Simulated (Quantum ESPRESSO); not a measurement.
# CdF2 (Fm-3m): modes at Γ and the response to a field, part 3 of 4

Which modes does CdF2 (Fm-3m) have at the zone centre?

Quantum ESPRESSO 7.5; DFT LDA, scalar-relativistic, plane waves, PseudoDojo norm-conserving pseudopotentials.

So far. Step 6 (Modes with the sum rule): The rule moves no optical mode by more than 0.1 cm⁻¹. Step 7 (The LO-TO splitting (1 0 0)): The field moves one mode, from 238 to 391 cm⁻¹; the others stay.

### Step 9. Linear response at Γ, volume × 0.94

It starts from a fresh copy of the ground state of step 8.

Input file ph.in:

```
phonons
&inputph
   prefix = 'x'
   outdir = './tmp'
   fildyn = 's.dyn'
   tr2_ph = 1.0d-18
   epsil = .true.
/
0.000000000000 0.000000000000 0.000000000000
```

The run is started by

```sh
OMP_NUM_THREADS=1 mpirun -n 4 ph.x -nk 4 -in ph.in > ph.out
```

The log of the run:

```text
[banners, grids, parts of the stress and lines that vanish by symmetry left out]
[banner, memory and clock lines left out]
Program PHONON v.7.5

     ./tmp/x.save/

     IMPORTANT: XC functional enforced from input :
     Exchange-correlation= PW
                           (   1   4   0   0   0   0   0)
     Any further DFT definition will be discarded
     Please, verify this is what you really want

     G-vector sticks info

     Reading collected, re-writing distributed wavefunctions in ./tmp/

     Number and degeneracy of irreps per q-point
       N         xq(1)         xq(2)         xq(3)   N irreps
       1   0.000000000   0.000000000   0.000000000       3
        3   3   3

     Calculation of q =    0.0000000   0.0000000   0.0000000

     phonons

     bravais-lattice index     =            2
     lattice parameter (alat)  =       9.8073  a.u.
     unit-cell volume          =     235.8265 (a.u.)^3
     number of atoms/cell      =            3
     number of atomic types    =            2
     kinetic-energy cut-off    =     112.0000  Ry
     charge density cut-off    =     448.0000  Ry
     convergence threshold     =      1.0E-18
     beta                      =       0.7000
     number of iterations used =            4
     Exchange-correlation= PW
                           (   1   4   0   0   0   0   0)

     celldm(1)=    9.80733  celldm(2)=    0.00000  celldm(3)=    0.00000
     celldm(4)=    0.00000  celldm(5)=    0.00000  celldm(6)=    0.00000

     crystal axes: (cart. coord. in units of alat)
               a(1) = ( -0.5000  0.0000  0.5000 )
               a(2) = (  0.0000  0.5000  0.5000 )
               a(3) = ( -0.5000  0.5000  0.0000 )

     reciprocal axes: (cart. coord. in units 2 pi/alat)
               b(1) = ( -1.0000 -1.0000  1.0000 )
               b(2) = (  1.0000  1.0000  1.0000 )
               b(3) = ( -1.0000  1.0000 -1.0000 )

     Atoms inside the unit cell:

     Cartesian axes

     site n.  atom      mass           positions (alat units)
        1  Cd    112.4140   tau(    1) = (    0.00000    0.00000    0.00000  )
        2  F      18.9984   tau(    2) = (   -0.75000    0.75000    0.75000  )
        3  F      18.9984   tau(    3) = (   -0.25000    0.25000    0.25000  )

     Computing dynamical matrix for
                    q = (   0.0000000   0.0000000   0.0000000 )

     49 Sym.Ops. (with q -> -q+G )

     G cutoff = 1091.4905  (  37917 G-vectors)     FFT grid: ( 48, 48, 48)
     number of k points=    29
                       cart. coord. in units 2pi/alat
        k(    1) = (   0.0000000   0.0000000   0.0000000), wk =   0.0039062
        k(    2) = (  -0.1250000   0.1250000  -0.1250000), wk =   0.0312500
        k(    3) = (  -0.2500000   0.2500000  -0.2500000), wk =   0.0312500
        [... further k-points left out ...]

     PseudoPot. # 1 for Cd read from file:
     ./pseudo/Cd.upf
     Pseudo is Norm-conserving + core correction, Zval = 20.0
     Using radial grid of 1336 points,  6 beta functions with:
                l(1) =   0
                l(2) =   0
                l(3) =   1
                l(4) =   1
                l(5) =   2
                l(6) =   2

     PseudoPot. # 2 for F  read from file:
     ./pseudo/F.upf
     Pseudo is Norm-conserving + core correction, Zval =  7.0
     Using radial grid of  824 points,  5 beta functions with:
                l(1) =   0
                l(2) =   0
                l(3) =   1
                l(4) =   1
                l(5) =   2

     Mode symmetry, O_h (m-3m)  point group:

     Electric field:
     Dielectric constant
     Born effective charges as d Force / d E

     Atomic displacements:
     There are    3 irreducible representations

     Representation     1      3 modes -  To be done

     Representation     2      3 modes -  To be done

     Representation     3      3 modes -  To be done

     Alpha used in Ewald sum =   2.8000

     Electric Fields Calculation

      iter #   1   av.it.:   7.9
      thresh= 1.000E-02 alpha_mix =  0.700 |ddv_scf|^2 =  8.476E-09

      iter #   2   av.it.:  16.8
      thresh= 9.206E-06 alpha_mix =  0.700 |ddv_scf|^2 =  3.464E-10

      iter #   3   av.it.:  16.8
      thresh= 1.861E-06 alpha_mix =  0.700 |ddv_scf|^2 =  9.577E-12

      iter #   4   av.it.:  16.8
      thresh= 3.095E-07 alpha_mix =  0.700 |ddv_scf|^2 =  1.389E-13

      iter #   5   av.it.:  16.3
      thresh= 3.728E-08 alpha_mix =  0.700 |ddv_scf|^2 =  3.392E-15

      iter #   6   av.it.:  16.5
      thresh= 5.824E-09 alpha_mix =  0.700 |ddv_scf|^2 =  2.466E-17

      iter #   7   av.it.:  16.8
      thresh= 4.966E-10 alpha_mix =  0.700 |ddv_scf|^2 =  2.477E-19

     End of electric fields calculation

          Dielectric constant in cartesian axis

          (       2.906357359      -0.000000000      -0.000000000 )
          (      -0.000000000       2.906357359       0.000000000 )
          (      -0.000000000       0.000000000       2.906357359 )

          Effective charges (d Force / dE) in cartesian axis without acoustic sum rule applied (asr)

           atom    1  Cd    Mean Z*:        2.43873
      Ex  (        2.43873        0.00000        0.00000 )
      Ey  (        0.00000        2.43873       -0.00000 )
      Ez  (        0.00000       -0.00000        2.43873 )
           atom    2  F     Mean Z*:       -1.21902
      Ex  (       -1.21902       -0.00000       -0.00000 )
      Ey  (       -0.00000       -1.21902        0.00000 )
      Ez  (        0.00000        0.00000       -1.21902 )
           atom    3  F     Mean Z*:       -1.21902
      Ex  (       -1.21902        0.00000        0.00000 )
      Ey  (        0.00000       -1.21902        0.00000 )
      Ez  (        0.00000        0.00000       -1.21902 )

          Effective charges Sum: Mean:        0.00068
              0.00068        0.00000        0.00000
              0.00000        0.00068       -0.00000
              0.00000       -0.00000        0.00068

          Effective charges (d Force / dE) in cartesian axis with asr applied:
           atom    1  Cd    Mean Z*:        2.43850
      E*x (        2.43850        0.00000        0.00000 )
      E*y (        0.00000        2.43850       -0.00000 )
      E*z (        0.00000       -0.00000        2.43850 )
           atom    2  F     Mean Z*:       -1.21925
      E*x (       -1.21925       -0.00000       -0.00000 )
      E*y (       -0.00000       -1.21925        0.00000 )
      E*z (       -0.00000        0.00000       -1.21925 )
           atom    3  F     Mean Z*:       -1.21925
      E*x (       -1.21925       -0.00000       -0.00000 )
      E*y (       -0.00000       -1.21925        0.00000 )
      E*z (       -0.00000        0.00000       -1.21925 )

     Representation #   1 modes #   1   2   3

     Self-consistent Calculation

      iter #   1   av.it.:   9.9
      thresh= 1.000E-02 alpha_mix =  0.700 |ddv_scf|^2 =  8.076E-07

      iter #   2   av.it.:  17.1
      thresh= 8.987E-05 alpha_mix =  0.700 |ddv_scf|^2 =  9.365E-09

      iter #   3   av.it.:  17.4
      thresh= 9.677E-06 alpha_mix =  0.700 |ddv_scf|^2 =  2.985E-11

      iter #   4   av.it.:  17.8
      thresh= 5.463E-07 alpha_mix =  0.700 |ddv_scf|^2 =  2.358E-13

      iter #   5   av.it.:  17.2
      thresh= 4.856E-08 alpha_mix =  0.700 |ddv_scf|^2 =  1.707E-15

      iter #   6   av.it.:  17.9
      thresh= 4.132E-09 alpha_mix =  0.700 |ddv_scf|^2 =  8.537E-18

      iter #   7   av.it.:  18.0
      thresh= 2.922E-10 alpha_mix =  0.700 |ddv_scf|^2 =  2.111E-19

     End of self-consistent calculation

     Convergence has been achieved

     Representation #   2 modes #   4   5   6

     Self-consistent Calculation

[...]
End of self-consistent calculation

     Convergence has been achieved

     Representation #   3 modes #   7   8   9

     Self-consistent Calculation

[...]
iter #   2   av.it.:  17.0
      thresh= 2.390E-04 alpha_mix =  0.700 |ddv_scf|^2 =  4.778E-07

      iter #   3   av.it.:  16.7
      thresh= 6.913E-05 alpha_mix =  0.700 |ddv_scf|^2 =  6.201E-10

      iter #   4   av.it.:  17.6
      thresh= 2.490E-06 alpha_mix =  0.700 |ddv_scf|^2 =  6.475E-12

      iter #   5   av.it.:  17.2
      thresh= 2.545E-07 alpha_mix =  0.700 |ddv_scf|^2 =  3.423E-14

      iter #   6   av.it.:  17.3
      thresh= 1.850E-08 alpha_mix =  0.700 |ddv_scf|^2 =  7.681E-16

      iter #   7   av.it.:  17.3
      thresh= 2.771E-09 alpha_mix =  0.700 |ddv_scf|^2 =  3.140E-18

      iter #   8   av.it.:  18.1
      thresh= 1.772E-10 alpha_mix =  0.700 |ddv_scf|^2 =  7.769E-20

     End of self-consistent calculation

     Convergence has been achieved

     Number of q in the star =    1
     List of q in the star:
          1   0.000000000   0.000000000   0.000000000

          Dielectric constant in cartesian axis

          (       2.906357359      -0.000000000      -0.000000000 )
          (      -0.000000000       2.906357359       0.000000000 )
          (      -0.000000000       0.000000000       2.906357359 )

          Effective charges (d Force / dE) in cartesian axis without acoustic sum rule applied (asr)

           atom    1  Cd    Mean Z*:        2.43873
      Ex  (        2.43873        0.00000        0.00000 )
      Ey  (        0.00000        2.43873       -0.00000 )
      Ez  (        0.00000       -0.00000        2.43873 )
           atom    2  F     Mean Z*:       -1.21902
      Ex  (       -1.21902       -0.00000       -0.00000 )
      Ey  (       -0.00000       -1.21902        0.00000 )
      Ez  (        0.00000        0.00000       -1.21902 )
           atom    3  F     Mean Z*:       -1.21902
      Ex  (       -1.21902        0.00000        0.00000 )
      Ey  (        0.00000       -1.21902        0.00000 )
      Ez  (        0.00000        0.00000       -1.21902 )

          Effective charges Sum: Mean:        0.00068
              0.00068        0.00000        0.00000
              0.00000        0.00068       -0.00000
              0.00000       -0.00000        0.00068

          Effective charges (d Force / dE) in cartesian axis with asr applied:
           atom    1  Cd    Mean Z*:        2.43850
      E*x (        2.43850        0.00000        0.00000 )
      E*y (        0.00000        2.43850       -0.00000 )
      E*z (        0.00000       -0.00000        2.43850 )
           atom    2  F     Mean Z*:       -1.21925
      E*x (       -1.21925       -0.00000       -0.00000 )
      E*y (       -0.00000       -1.21925        0.00000 )
      E*z (       -0.00000        0.00000       -1.21925 )
           atom    3  F     Mean Z*:       -1.21925
      E*x (       -1.21925       -0.00000       -0.00000 )
      E*y (       -0.00000       -1.21925        0.00000 )
      E*z (       -0.00000        0.00000       -1.21925 )

     Diagonalizing the dynamical matrix

     q = (    0.000000000   0.000000000   0.000000000 )

 **************************************************************************
     freq (    1) =      -0.033499 [THz] =      -1.117410 [cm-1]
     freq (    2) =      -0.033499 [THz] =      -1.117410 [cm-1]
     freq (    3) =      -0.033499 [THz] =      -1.117410 [cm-1]
     freq (    4) =       8.429935 [THz] =     281.192372 [cm-1]
     freq (    5) =       8.429935 [THz] =     281.192372 [cm-1]
     freq (    6) =       8.429935 [THz] =     281.192372 [cm-1]
     freq (    7) =      10.691378 [THz] =     356.625992 [cm-1]
     freq (    8) =      10.691378 [THz] =     356.625992 [cm-1]
     freq (    9) =      10.691378 [THz] =     356.625992 [cm-1]
 **************************************************************************

     Mode symmetry, O_h (m-3m)  point group:

     freq (   1-   3) =         -1.1  [cm-1]   --> T_1u G_15  G_4- I
     freq (   4-   6) =        281.2  [cm-1]   --> T_1u G_15  G_4- I
     freq (   7-   9) =        356.6  [cm-1]   --> T_2g G_25' G_5+ R
```

Run time: 7.1 min. Hardware: 4 MPI ranks of Arm Neoverse V2, shared host.

Numbers from this step:

| Property | Result |
| --- | --- |
| miss of the charge sum rule | 6.90e-4 e |
| largest acoustic frequency at the zone centre before the sum rule | -1.12 cm⁻¹ |
| highest optical zone-centre mode (no LO-TO term) | 356.6 cm⁻¹ |
| lowest optical zone-centre mode | 281.2 cm⁻¹ |
| mean high-frequency dielectric constant | 2.906 |
| largest Born charge in size (third of the trace) | 2.439 e |

Born charge (rows field, columns displacement), before the sum rule (e), principal values of the symmetric part by kind of site:

```tsv
atom	atoms with these values	low	middle	high	mean
Cd1	1	2.44	2.44	2.44	2.44
F2	2	-1.22	-1.22	-1.22	-1.22
```

In full for Cd1:

```
2.44 0.00 0.00
0.00 2.44 0.00
0.00 0.00 2.44
```

High-frequency dielectric tensor:

```
2.91 0.00 0.00
0.00 2.91 0.00
0.00 0.00 2.91
```

The highest optical mode without the LO-TO term lies at 356.6 cm⁻¹, and the lowest at 281.2 cm⁻¹.

### Step 10. Self-consistent run for the response, volume × 0.97

Input file scf.in:

```
&control
   calculation = 'scf'
   prefix = 'x'
   outdir = './tmp'
   pseudo_dir = './pseudo'
   tprnfor = .true.
   tstress = .true.
/
&system
   ibrav = 2
   celldm(1) = 9.91057373
   nat = 3
   ntyp = 2
   ecutwfc = 112.0
   occupations = 'fixed'
   nbnd = 19
/
&electrons
   conv_thr = 1.0d-12
   mixing_beta = 0.7
   electron_maxstep = 100
/
ATOMIC_SPECIES
 Cd    112.4140  Cd.upf
 F      18.9984  F.upf
ATOMIC_POSITIONS crystal
 Cd     0.000000000   0.000000000   0.000000000
 F      0.750000000   0.750000000   0.750000000
 F      0.250000000   0.250000000   0.250000000
K_POINTS automatic
 8 8 8 0 0 0
```

The run is started by

```sh
OMP_NUM_THREADS=1 mpirun -n 4 pw.x -nk 4 -in scf.in > scf.out
```

The log of the run:

```text
[banners, grids, parts of the stress and lines that vanish by symmetry left out]
[banner, memory and clock lines left out]
Program PWSCF v.7.5

[...]
kinetic-energy cutoff     =     112.0000  Ry
     charge density cutoff     =     448.0000  Ry
     scf convergence threshold =      1.0E-12
[...]
Exchange-correlation= SLA  PW   NOGX NOGC
                           (   1   4   0   0   0   0   0)
[...]
48 Sym. Ops., with inversion, found
[...]
number of k points=    29
[...]
End of self-consistent calculation
[...]
highest occupied, lowest unoccupied level (ev):     7.4205   10.5356
!    total energy              =    -449.01503441 Ry
[...]
convergence has been achieved in  13 iterations
[...]
atom    1 type  1   force =    -0.00000000   -0.00000000    0.00000000
     atom    2 type  2   force =    -0.00000000   -0.00000000    0.00000000
     atom    3 type  2   force =    -0.00000000   -0.00000000    0.00000000
     Total force =     0.000000     Total SCF correction =     0.000000
[...]
total   stress  (Ry/bohr**3)                   (kbar)     P=       41.67
[...]
XML data file, charge density, pseudopotentials, collected wavefunctions
```

It took 15 s on 4 MPI ranks.

Read from the output:

- volume per atom: 12.02 Å³
- pressure: 4.167 GPa
- gap on the k-mesh: 3.115 eV

### Step 11. Zone-centre response, volume × 0.97

It starts from a fresh copy of the ground state of step 10.

ph.in is that of step 9.

The run is started by

```sh
OMP_NUM_THREADS=1 mpirun -n 4 ph.x -nk 4 -in ph.in > ph.out
```

The log of the run:

```text
[banners, grids, parts of the stress and lines that vanish by symmetry left out]
[banner, memory and clock lines left out]
Program PHONON v.7.5

[...]
Exchange-correlation= PW
                           (   1   4   0   0   0   0   0)
[...]
kinetic-energy cut-off    =     112.0000  Ry
     charge density cut-off    =     448.0000  Ry
     convergence threshold     =      1.0E-18
[...]
Exchange-correlation= PW
                           (   1   4   0   0   0   0   0)
[...]
q = (   0.0000000   0.0000000   0.0000000 )
     49 Sym.Ops. (with q -> -q+G )
     G cutoff = 1114.5919  (  38949 G-vectors)     FFT grid: ( 48, 48, 48)
     number of k points=    29
[...]
Mode symmetry, O_h (m-3m)  point group:
[...]
Dielectric constant
[...]
End of electric fields calculation
          Dielectric constant in cartesian axis
          (       2.910694155      -0.000000000       0.000000000 )
[...]
Effective charges Sum: Mean:        0.00069
[...]
Effective charges (d Force / dE) in cartesian axis with asr applied:
           atom    1  Cd    Mean Z*:        2.44529
[...]
atom    2  F     Mean Z*:       -1.22264
[...]
atom    3  F     Mean Z*:       -1.22264
[...]
q = (    0.000000000   0.000000000   0.000000000 )
[...]
freq (    1) =      -0.038123 [THz] =      -1.271649 [cm-1]
     freq (    2) =      -0.038123 [THz] =      -1.271649 [cm-1]
     freq (    3) =      -0.038123 [THz] =      -1.271649 [cm-1]
     freq (    4) =       7.772894 [THz] =     259.275838 [cm-1]
     freq (    5) =       7.772894 [THz] =     259.275838 [cm-1]
     freq (    6) =       7.772894 [THz] =     259.275838 [cm-1]
     freq (    7) =      10.105798 [THz] =     337.093139 [cm-1]
     freq (    8) =      10.105798 [THz] =     337.093139 [cm-1]
     freq (    9) =      10.105798 [THz] =     337.093139 [cm-1]
[...]
Mode symmetry, O_h (m-3m)  point group:
     freq (   1-   3) =         -1.3  [cm-1]   --> T_1u G_15  G_4- I
     freq (   4-   6) =        259.3  [cm-1]   --> T_1u G_15  G_4- I
     freq (   7-   9) =        337.1  [cm-1]   --> T_2g G_25' G_5+ R
```

Run time: 7.3 min. Hardware: 4 MPI ranks; 29 min of CPU time.

Read from the output:

```yaml
miss_of_the_charge_sum_rule: 7.00e-4 e
largest_acoustic_frequency_at_the_zone_centre_before_the_sum_rule: -1.27 cm⁻¹
highest_optical_zone_centre_mode_no_lo_to_term: 337.1 cm⁻¹
lowest_optical_zone_centre_mode: 259.3 cm⁻¹
mean_high_frequency_dielectric_constant: 2.911
largest_born_charge_in_size_third_of_the_trace: 2.446 e
```

Born charge (rows field, columns displacement), before the sum rule (e), principal values of the symmetric part by kind of site:

```tsv
atom	atoms with these values	low	middle	high	mean
Cd1	1	2.45	2.45	2.45	2.45
F2	2	-1.22	-1.22	-1.22	-1.22
```

In full for F2:

```
-1.22  0.00  0.00
 0.00 -1.22  0.00
 0.00  0.00 -1.22
```

The highest optical mode without the LO-TO term lies at 337.1 cm⁻¹, -19.5 from the run before, and the lowest at 259.3 cm⁻¹.

### Step 12. Self-consistent run for the response, volume × 1.03

Edit scf.in of step 10 so:

```diff
@@ -10,3 +10,3 @@
    ibrav = 2
-   celldm(1) = 9.91057373
+   celldm(1) = 10.1108413
    nat = 3
```

The run is started by

```sh
OMP_NUM_THREADS=1 mpirun -n 4 pw.x -nk 4 -in scf.in > scf.out
```

The log of the run:

```text
[banners, grids, parts of the stress and lines that vanish by symmetry left out]
[banner, memory and clock lines left out]
Program PWSCF v.7.5

[...]
kinetic-energy cutoff     =     112.0000  Ry
     charge density cutoff     =     448.0000  Ry
     scf convergence threshold =      1.0E-12
[...]
Exchange-correlation= SLA  PW   NOGX NOGC
                           (   1   4   0   0   0   0   0)
[...]
48 Sym. Ops., with inversion, found
[...]
number of k points=    29
[...]
End of self-consistent calculation
[...]
highest occupied, lowest unoccupied level (ev):     6.4274    9.3237
!    total energy              =    -449.01516149 Ry
[...]
convergence has been achieved in  12 iterations
[...]
atom    1 type  1   force =     0.00000000    0.00000000    0.00000000
     atom    2 type  2   force =    -0.00000000   -0.00000000   -0.00000000
     atom    3 type  2   force =     0.00000000    0.00000000    0.00000000
     Total force =     0.000000     Total SCF correction =     0.000000
[...]
total   stress  (Ry/bohr**3)                   (kbar)     P=      -34.83
[...]
XML data file, charge density, pseudopotentials, collected wavefunctions
```

Run time: 16 s. Hardware: 4 MPI ranks.

Numbers from this step:

- volume per atom: 12.76 Å³
- pressure: -3.483 GPa
- gap on the k-mesh: 2.896 eV

[end of part 3 of 4]

[Host names and launcher messages were left out of these logs when they were recorded.]

[Logs are printed without paths, hosts, clocks, repeated set-up lines and the standing remarks that a program may print on its own settings, such as how far it seeks lower states.]

[Hosts, paths, dates, database ids (printed as entryN), source tags and the programs' standing remarks are cut or masked in the printed files.]
